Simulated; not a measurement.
# Simulated STM of Hf(0001)-(2x1)-Si surface alloy, part 3 of 4

Aim: Tersoff-Hamann images and vacuum spectra of Hf(0001)-(2x1)-Si surface alloy.

Plane-wave DFT, PBE, built-in PAW (the session's first sound run).

So far, work function, upper face (eV): step 2 (relaxing the slab) 3.92.

## Step 3: Band densities for the images (continued)

Level of this step: plane-wave DFT, PBE, built-in PAW; Tersoff-Hamann images.

Band density in the ca plane at fractional y = 0.000, with atoms of Hf and Si within 0.2 Å of it.

Ten steps, logarithmic in the rise over the least value, from '0' (0.00 × 1e-2 Å⁻³) to '9' (4.35 × 1e-2 Å⁻³), each cell a mean:
```
67888888889988888886667888987543210000000000
77888888778888888887667898997643210000000000
78889887777777788887777887787643210000000000
78899987666667777778877776666543210000000000
78999987666677777788876665666543210000000000
78899987766777777888766665666543110000000000
77888988777888888888656655676542100000000000
77888998888888888888656654676532100000000000
77888998889989888888655654676532100000000000
77888988888888777888755566776432100000000000
77889987777887777788754566665421100000000000
78899987666777766788865555554321100000000000
78899976666677777678876555554332100000000000
77899987766777777777777665555432110000000000
67888887777888788777777776666543210000000000
67888888889988888876677888776543210000000000
67888888899999988876667888876543210000000000
```
Columns run along c (16.0 Å, from fractional 0.27 to 0.92 of the cell), rows up along a (6.4 Å). Atoms in or near the plane, at fractional coordinates: Hf at (0.44, 0.00), Hf at (0.44, 0.50), Hf at (0.64, 0.95), Si at (0.64, 0.53).

Band density in the ca plane at fractional y = 0.000, with atoms of Hf and Si within 0.2 Å of it.

Ten steps, logarithmic in the rise over the least value, from '0' (0.00 Å⁻³) to '9' (0.14 Å⁻³), each cell a mean:
```
56777788889998888877788889998643210000000000
66777777778988877777788998887643210000000000
67788877777777777777888887776543110000000000
67888877777777777778877766676542110000000000
67888877777777777778766666676542100000000000
67788887777877777787655566776542100000000000
66777887778988888887655656787542100000000000
56777888888998888887766655687542100000000000
56777888889889877887766655676532100000000000
56777787788988777788766776776432100000000000
66777877777887767788766677665431100000000000
67788877777777777788766666654321100000000000
67888877777777777778866666554432100000000000
67788877777777777778777766555432100000000000
66777877777888777777777777666542110000000000
56777787788988887777788899777643210000000000
56777788899989988777788899888643210000000000
```
Columns run along c (16.0 Å, from fractional 0.27 to 0.92 of the cell), rows up along a (6.4 Å). Atoms in or near the plane, at fractional coordinates: Hf at (0.44, 0.00), Hf at (0.44, 0.50), Hf at (0.64, 0.95), Si at (0.64, 0.53).

Band density in the ca plane at fractional y = 0.000, with atoms of Hf and Si within 0.2 Å of it.

Ten steps, logarithmic in the rise over the least value, from '0' (0.00 Å⁻³) to '9' (0.23 Å⁻³), each cell a mean:
```
56778888889999888888899989998643210000000000
56777888788998888888889988897643210000000000
56778887777887777788888887787543110000000000
56788877777777777788888777776543110000000000
56788877777777777788877777776543110000000000
56778887777887777888777777887643110000000000
56778888888998878888777777887643110000000000
56778888889999888888778865788643100000000000
56778888899999888888888866787642100000000000
56778888888998888888878877887542100000000000
56778888778888777888777777776432100000000000
56788887777877777788876666665432100000000000
56788877777777777788876666654432100000000000
56788887777877777778877666655432100000000000
56778888778888777788888777766532100000000000
56778888888998888888888889887542100000000000
56778888899999888888899899998643110000000000
```
Columns run along c (16.0 Å, from fractional 0.27 to 0.92 of the cell), rows up along a (6.4 Å). Atoms in or near the plane, at fractional coordinates: Hf at (0.44, 0.00), Hf at (0.44, 0.50), Hf at (0.64, 0.95), Si at (0.64, 0.53).

By hand: a state at energy E under a flat barrier decays with κ = 0.512 √(barrier in eV) Å⁻¹. For the window at +0.3 V the mean barrier is 3.90 − (+0.15) = 3.75 eV, so κ = 0.99 Å⁻¹ for states at the zone centre; the fit gives 0.99 Å⁻¹. The two agree.

Over the biases and setpoints the corrugation runs from 0.27 to 1.3 Å.

## Step 4: Another functional: hamiltonian.xc = "r2scan"

This step: plane-wave DFT, r2SCAN, built-in PAW; Tersoff-Hamann images, but for the change named below.

The geometry is kept and the functional is r2SCAN; other changes against the main runs: but for the change named below files and cutoff 420 → 500.

Input file input.yaml:

```yaml
crystal:
  lattice:
    - [6.4, 0.0, 0.0]
    - [1.6, 2.7712812921, 0.0]
    - [0.0, 0.0, 24.8936]
  atoms:
    - { symbol: Hf, position: [0.33333333, 0.66666667, 0.3414532249] }
    - { symbol: Hf, position: [0.83333333, 0.66666667, 0.3414532249] }
    - { symbol: Hf, position: [0.0, 0.0, 0.4431339782] }
    - { symbol: Hf, position: [0.5, 0.0, 0.4431339782] }
    - { symbol: Hf, position: [0.3351701795, 0.6648298205, 0.5517604677] }
    - { symbol: Hf, position: [0.83697534, 0.66302466, 0.5434076532] }
    - { symbol: Hf, position: [-0.0495952991, 0.0495952991, 0.6418830084] }
    - { symbol: Si, position: [0.5260544843, -0.0260544843, 0.6373393871] }
kpoints:
  mp_grid: { grid: [12, 24, 1] }
hamiltonian:
  xc: r2scan
scf:
  occupations: { method: fermi_dirac, width: 0.05 }
  convergence: { dr2_threshold: 1.0e-09 }
  n_extra_bands: 18
efield:
  axis: 3
  dipole_correction: true
  ramp_position: 0.97
  ramp_width: 0.06
output:
  band_densities: [{ e_range: [-1.0, 0] }, { e_range: [0, 1.0] }]
  write_potential: true
  write_density: true
  volumetric_format: npy
```

Launch:

```bash
> dft run input.yaml --threads 4 --pin off --max-ram 6144MiB --backend cpu --events-out ev --progress --plain --runs-dir out
```

Numbers of over 12 decimals in the logs are rounded to 6 here.

The program printed:

```text
[...]
Crystal: 8 atoms, lattice volume = 441.518 Å³
Basis set: ecut = 500 eV, 11173 PW (Γ), exchange–correlation on 192×96×768 points (64 copies of the dense FFT grid, shifted against one another)
Bands: 111, of which v1, the nominal top of the filled ones, is band 93 counted from 1 (92 counted from 0)
Symmetry: 2 space group operations
[...]
k-points: 85 of 288 (time reversal used)
[...]
SCF iter   1: F=—  HF=-110767.014393 eV  |F-HF|=—  |Δ(HF+E_count)|=         —  Δρ=8.26e-3  dr2=4.33e0  dr2_τ=1.46e-1  ethr=1.77e-3  p=-0.015 e·Å  D=-6.31e-3 V/Å  ΔV_dip=0.16 eV  dr2_dipole=2.45e-1  V_vac-E_F(+/−)=4.68/4.52 eV  ⟨swp⟩=6.7  Hψ=30752  notcnv=0  defer=140
[...]
SCF iter  14: F=-110766.860971 eV  HF=-110766.860971 eV  |F-HF|=2.91e-11  |Δ(HF+E_count)|=  2.18e-10  Δρ=1.57e-7  dr2=1.42e-10  dr2_τ=1.17e-11  ethr=1.00e-12  p=0.058 e·Å  D=2.39e-2 V/Å  ΔV_dip=-0.60 eV  dr2_dipole=1.68e-12  V_vac-E_F(+/−)=3.91/4.51 eV  ⟨swp⟩=14.7  Hψ=30627  notcnv=0
SCF 1 converged in 14 iterations: F = -110766.860971 eV  dr2 = 1.42e-10
[...]
SCF converged after 14 iterations
Free energy (F): -110766.860971 eV
[...]
Internal energy: -110766.771433 eV  (E = F + TS)
E sigma→0 (E₀):  -110766.816202 eV
Entropy (-TS):   -0.089538 eV (-11.192 meV/atom)
Fermi energy:    4.888258 eV
Dipole field:    D = 0.023915 V/Å  (p = 0.058351 e·Å, saw-weighted, corrected)
Work function:   Φ+ = 3.9132 eV   Φ− = 4.5085 eV
[...]
--- Band table (eV; the first three rows and the last of 85) ---
  k-point 0: bands = [... 89 lower, 4.8470, 5.0890, 5.0976, 5.3187, 5.7205, 6.0009, 6.1171, 6.2099, ... 14 higher]
  k-point 1: bands = [... 89 lower, 4.8324, 5.0440, 5.0940, 5.3075, 5.6708, 5.9081, 6.0752, 6.1287, ... 14 higher]
  k-point 2: bands = [... 89 lower, 4.7725, 4.9358, 5.0612, 5.2494, 5.5154, 5.7877, 5.8908, 5.9184, ... 14 higher]
  k-point 84: bands = [... 89 lower, 3.9233, 4.1229, 4.1505, 4.3089, 4.4231, 5.0779, 5.0955, 5.1626, ... 14 higher]
--- Band densities, each state counted as filled ---
  window                                       electrons  max residual (eV)  cut levels
  e_range: [-1, 0]                              8.652778             5.0e-6           0
  e_range: [0, 1]                               9.736111             3.6e-4           0
```

It took 5.5 min on 4 threads of Arm Neoverse V2, shared host; peak memory 5.9 GiB; 22 min of CPU time.

This step gave:

```yaml
energy_at_zero_smearing: -110766.8162 eV
work_function_upper_face: 3.913 eV
work_function_lower_face: 4.509 eV
dipole_along_the_normal: 0.05835 e·Å
decay_constant_at_minus_1_v: 1.193 Å⁻¹
decay_constant_at_plus_1_v: 0.9757 Å⁻¹
step_between_the_vacuum_levels: -0.5953 eV
```

Tip height over the top atom over a1 and a2. Constant current at the density 4.891e-04 e/Å^3, sample bias -1 V.

Ten even steps from '0' (2.55 Å) to '9' (3.26 Å):
```
777665432223445566777777
777654332223345566777888
877654322123345567778888
887654321112345567788888
887654321112345567788899
987654310011234567788999
988764310001234567788999
998764310001234566789999
998765320000123456788999
998865320000123456788999
999875421000123456778999
999876431000123445678999
999876432100122345678899
999876532111122345667899
999876542111122344567899
999876543211223344567889
999876543222223344566789
998876543222233444556788
888876543323333444556778
888876543333334445556678
888776543333344455566677
787766543333344555666677
777765443333445556666777
777665433233445566667777
```
Columns: a1 from 0 to 0.958; rows upwards: a2 from 0 to 0.958.

Tip height over the top atom over a1 and a2. Constant current at the density 1.263e-03 e/Å^3, sample bias +1 V.

Ten even steps from '0' (2.11 Å) to '9' (3.30 Å):
```
999988765444333445678999
999987765443333445678999
999987765433333445678999
999987765433333445678999
999987754333333445678999
999987754322233445678999
999987754322223345678999
999987754321122345678999
999988754311112345678999
999988764310012345678999
999988764310001345678999
999988765320001345678999
999988765321001245678999
999988765421001245678999
999988765432101245678999
999988765432111245678999
999988765433211245678999
999988765543222345678999
999988765543322345678999
999988765543332345678999
999988765544333345678999
999988765544333345678999
999988765544333345678999
999988765544333445678999
```
Columns: a1 from 0 to 0.958; rows upwards: a2 from 0 to 0.958.

The work function comes to 3.91 eV, +0.01 eV from the first level.

## Step 5: Another functional: hamiltonian.xc = "lda"

This step: plane-wave DFT, LDA, built-in PAW; Tersoff-Hamann images, but for the change named below.

The geometry is kept and the functional is LDA; other changes against the main runs: but for the change named below files.

input.yaml: that of step 4 with these lines changed.

```diff
@@ -17,3 +17,3 @@
 hamiltonian:
-  xc: r2scan
+  xc: lda
 scf:
```

The program printed:

```text
[...]
Crystal: 8 atoms, lattice volume = 441.518 Å³
Basis set: ecut = 420 eV, 8707 PW (Γ)
Bands: 111, of which v1, the nominal top of the filled ones, is band 93 counted from 1 (92 counted from 0)
Symmetry: 2 space group operations
[...]
k-points: 85 of 288 (time reversal used)
[...]
SCF iter   1: F=—  HF=-108942.761388 eV  |F-HF|=—  |Δ(HF+E_count)|=         —  Δρ=7.60e-3  dr2=4.59e0  ethr=1.77e-3  p=-0.015 e·Å  D=-6.31e-3 V/Å  ΔV_dip=0.16 eV  dr2_dipole=8.23e-2  V_vac-E_F(+/−)=4.93/4.77 eV  ⟨swp⟩=6.3  Hψ=30707  notcnv=0  defer=110
[...]
SCF iter  13: F=-108942.575688 eV  HF=-108942.575688 eV  |F-HF|=4.37e-10  |Δ(HF+E_count)|=  1.75e-10  Δρ=1.05e-7  dr2=1.82e-10  ethr=1.00e-12  p=0.041 e·Å  D=1.67e-2 V/Å  ΔV_dip=-0.42 eV  dr2_dipole=6.14e-12  V_vac-E_F(+/−)=4.15/4.57 eV  ⟨swp⟩=2.2  Hψ=25603  notcnv=0
SCF 1 converged in 13 iterations: F = -108942.575688 eV  dr2 = 1.82e-10
[...]
SCF converged after 13 iterations
Free energy (F): -108942.575688 eV
[...]
Internal energy: -108942.480173 eV  (E = F + TS)
E sigma→0 (E₀):  -108942.527930 eV
Entropy (-TS):   -0.095515 eV (-11.939 meV/atom)
Fermi energy:    4.685556 eV
Dipole field:    D = 0.016709 V/Å  (p = 0.040769 e·Å, saw-weighted, corrected)
Work function:   Φ+ = 4.1528 eV   Φ− = 4.5687 eV
[...]
--- Band table (eV; the first three rows and the last of 85) ---
  k-point 0: bands = [... 89 lower, 4.6069, 4.8491, 5.0648, 5.1171, 5.4025, 5.6930, 5.7199, 5.8050, ... 14 higher]
  k-point 1: bands = [... 89 lower, 4.5958, 4.8396, 5.0229, 5.0963, 5.3514, 5.5777, 5.7168, 5.7908, ... 14 higher]
  k-point 2: bands = [... 89 lower, 4.5495, 4.7980, 4.8989, 5.0061, 5.2387, 5.4509, 5.5512, 5.6798, ... 14 higher]
  k-point 84: bands = [... 89 lower, 3.8134, 4.0052, 4.0096, 4.1434, 4.2487, 4.8567, 4.8575, 4.8970, ... 14 higher]
--- Band densities, each state counted as filled ---
  window                                       electrons  max residual (eV)  cut levels
  e_range: [-1, 0]                              9.666667             1.9e-6           0
  e_range: [0, 1]                              11.250000             5.5e-5           0
```

The job ended after 3.5 min (4 threads; peak memory 4.1 GiB).

This step gave:

| Quantity | Value |
| --- | --- |
| energy at zero smearing | -108942.5279 eV |
| work function, upper face | 4.153 eV |
| work function, lower face | 4.569 eV |
| dipole along the normal | 0.04077 e·Å |
| decay constant at -1 V | 1.190 Å⁻¹ |
| decay constant at +1 V | 0.9863 Å⁻¹ |
| step between the vacuum levels | -0.4159 eV |

Tip height over the top atom over a1 and a2. Constant current at the density 5.255e-04 e/Å^3, sample bias -1 V.

Ten even steps from '0' (2.57 Å) to '9' (3.23 Å):
```
88765432223445667778888
88765432223445667788888
88765432122345667788888
88765421112345667888998
98765421112345667888999
98875421001245667889999
98875421001234567889999
99876421001234567889999
99876421000134567789999
99876431000123566789999
99876531000123456789999
99986532000123456788999
99987542100123456678999
99987542111123445678999
99987643211223445678899
99987643222223445677899
99887643222233445667899
99887643322334445667889
98887643323334455667788
88877543333344555667788
88876543333344556667788
88876543333445566667788
88776543333445566677788
88776543233445666777888
```
Columns: a1 from 0 to 0.978; rows upwards: a2 from 0 to 0.958.

Tip height over the top atom over a1 and a2. Constant current at the density 1.344e-03 e/Å^3, sample bias +1 V.

Ten even steps from '0' (2.20 Å) to '9' (3.28 Å):
```
99998765443333445678999
99998765443333455778999
99998765433333456778999
99998765433333456778999
99998765332233456778999
99998764322223456778999
99998764321223446778999
99998764321122345778999
99998764310012345778999
99998765310012345778999
99998765320001345678999
99998765320001345678999
99998765421001245678999
99998765431001245678999
99998765432101245678999
99998765432111245678999
99998765433211245678999
99998765543222345678999
99998766543322345678999
99998766543332345678999
99998765544333345678999
99998765544333345678999
99998765544333445678999
99998765444333445678999
```
Columns: a1 from 0 to 0.978; rows upwards: a2 from 0 to 0.958.

The work function comes to 4.15 eV, +0.25 eV from the first level.

## Step 6: The same run with other settings

This step: plane-wave DFT, PBE, built-in PAW; Tersoff-Hamann images.

A run with a changed input: it repeats the earlier run that gave the images with kpoints.mp_grid.grid from [12, 24, 1] to [3, 6, 1]; its output block differs too.

input.yaml: that of step 5 with these lines changed.

```diff
@@ -15,5 +15,5 @@
 kpoints:
-  mp_grid: { grid: [12, 24, 1] }
+  mp_grid: { grid: [3, 6, 1] }
 hamiltonian:
-  xc: lda
+  xc: pbe
 scf:
```

The program printed:

```text
[...]
Crystal: 8 atoms, lattice volume = 441.518 Å³
Basis set: ecut = 420 eV, 8707 PW (Γ)
Bands: 111, of which v1, the nominal top of the filled ones, is band 93 counted from 1 (92 counted from 0)
Symmetry: 2 space group operations
[...]
k-points: 8 of 18 (time reversal used)
[...]
SCF iter   1: F=—  HF=-110682.216544 eV  |F-HF|=—  |Δ(HF+E_count)|=         —  Δρ=6.41e-3  dr2=3.11e0  ethr=1.77e-3  p=-0.015 e·Å  D=-6.31e-3 V/Å  ΔV_dip=0.16 eV  dr2_dipole=1.71e-2  V_vac-E_F(+/−)=4.60/4.44 eV  ⟨swp⟩=6.5  Hψ=2910  notcnv=0  defer=7
[...]
SCF iter  13: F=-110682.101682 eV  HF=-110682.101682 eV  |F-HF|=2.76e-10  |Δ(HF+E_count)|=  5.82e-10  Δρ=2.23e-7  dr2=5.54e-10  ethr=1.00e-12  p=0.052 e·Å  D=2.15e-2 V/Å  ΔV_dip=-0.54 eV  dr2_dipole=2.19e-13  V_vac-E_F(+/−)=3.93/4.47 eV  ⟨swp⟩=12.9  Hψ=2864  notcnv=0
SCF 1 converged in 13 iterations: F = -110682.101682 eV  dr2 = 5.54e-10
[...]
SCF converged after 13 iterations
Free energy (F): -110682.101682 eV
[...]
Internal energy: -110681.989564 eV  (E = F + TS)
E sigma→0 (E₀):  -110682.045623 eV
Entropy (-TS):   -0.112119 eV (-14.015 meV/atom)
Fermi energy:    4.911878 eV
Dipole field:    D = 0.021509 V/Å  (p = 0.052482 e·Å, saw-weighted, corrected)
Work function:   Φ+ = 3.9327 eV   Φ− = 4.4681 eV
[...]
--- Band table (eV; the first three rows and the last of 8) ---
  k-point 0: bands = [... 89 lower, 4.8704, 5.0997, 5.2495, 5.3480, 5.6571, 5.9440, 6.0128, 6.0937, ... 14 higher]
  k-point 1: bands = [... 89 lower, 4.5354, 4.6645, 4.8183, 4.8993, 5.1701, 5.2370, 5.4934, 5.5602, ... 14 higher]
  k-point 2: bands = [... 89 lower, 3.9623, 4.2275, 4.6673, 4.7992, 4.9220, 4.9650, 5.2970, 5.4836, ... 14 higher]
  k-point 7: bands = [... 89 lower, 4.1351, 4.3071, 4.4851, 4.6100, 4.6972, 5.0109, 5.2613, 5.5117, ... 14 higher]
--- Band densities, each state counted as filled ---
  window                                       electrons  max residual (eV)  cut levels
  e_range: [-1, 0]                              9.222222             3.0e-6           0
  e_range: [0, 1]                              10.666667             4.1e-4           0
```

It took 17 s on 4 threads; peak memory 1.4 GiB.

| quantity | this run | earlier run | difference |
| --- | --- | --- | --- |
| work function, upper face (eV) | 3.933 | 3.899 | 0.034 |
| work function, lower face (eV) | 4.468 | 4.390 | 0.078 |
| dipole along the normal (e·Å) | 0.05248 | 0.04809 | 0.0044 |
| decay constant at -1 V (Å⁻¹) | 1.141 | 1.152 | -0.011 |
| corrugation at -1 V, setpoint from 3 Å (Å) | 0.6263 | 0.7058 | -0.080 |
| decay constant at +1 V (Å⁻¹) | 0.9330 | 0.9372 | -0.0042 |
| corrugation at +1 V, setpoint from 3 Å (Å) | 1.260 | 1.192 | 0.068 |

What moves beyond 0.01 in its unit (for the dipole 0.5 % and 5e-5 e·Å, for corrugations under 0.1 Å a tenth of their size): dipole along the normal (+0.00439 e·Å), corrugation at -1 V, setpoint from 3 Å (-0.0795 Å), work function, lower face (+0.0784 eV), corrugation at +1 V, setpoint from 3 Å (+0.068 Å) and work function, upper face (+0.0336 eV), among others.

The change shows in the results, which are not taken further.

(Continued in part 4 of 4.)

[Logs are printed without paths, hosts, clocks, repeated set-up lines and the standing remarks that a program may print on its own settings, such as how far it seeks lower states.]

[Hosts, paths, dates, database ids (printed as entryN), source tags and the programs' standing remarks are cut or masked in the printed files.]
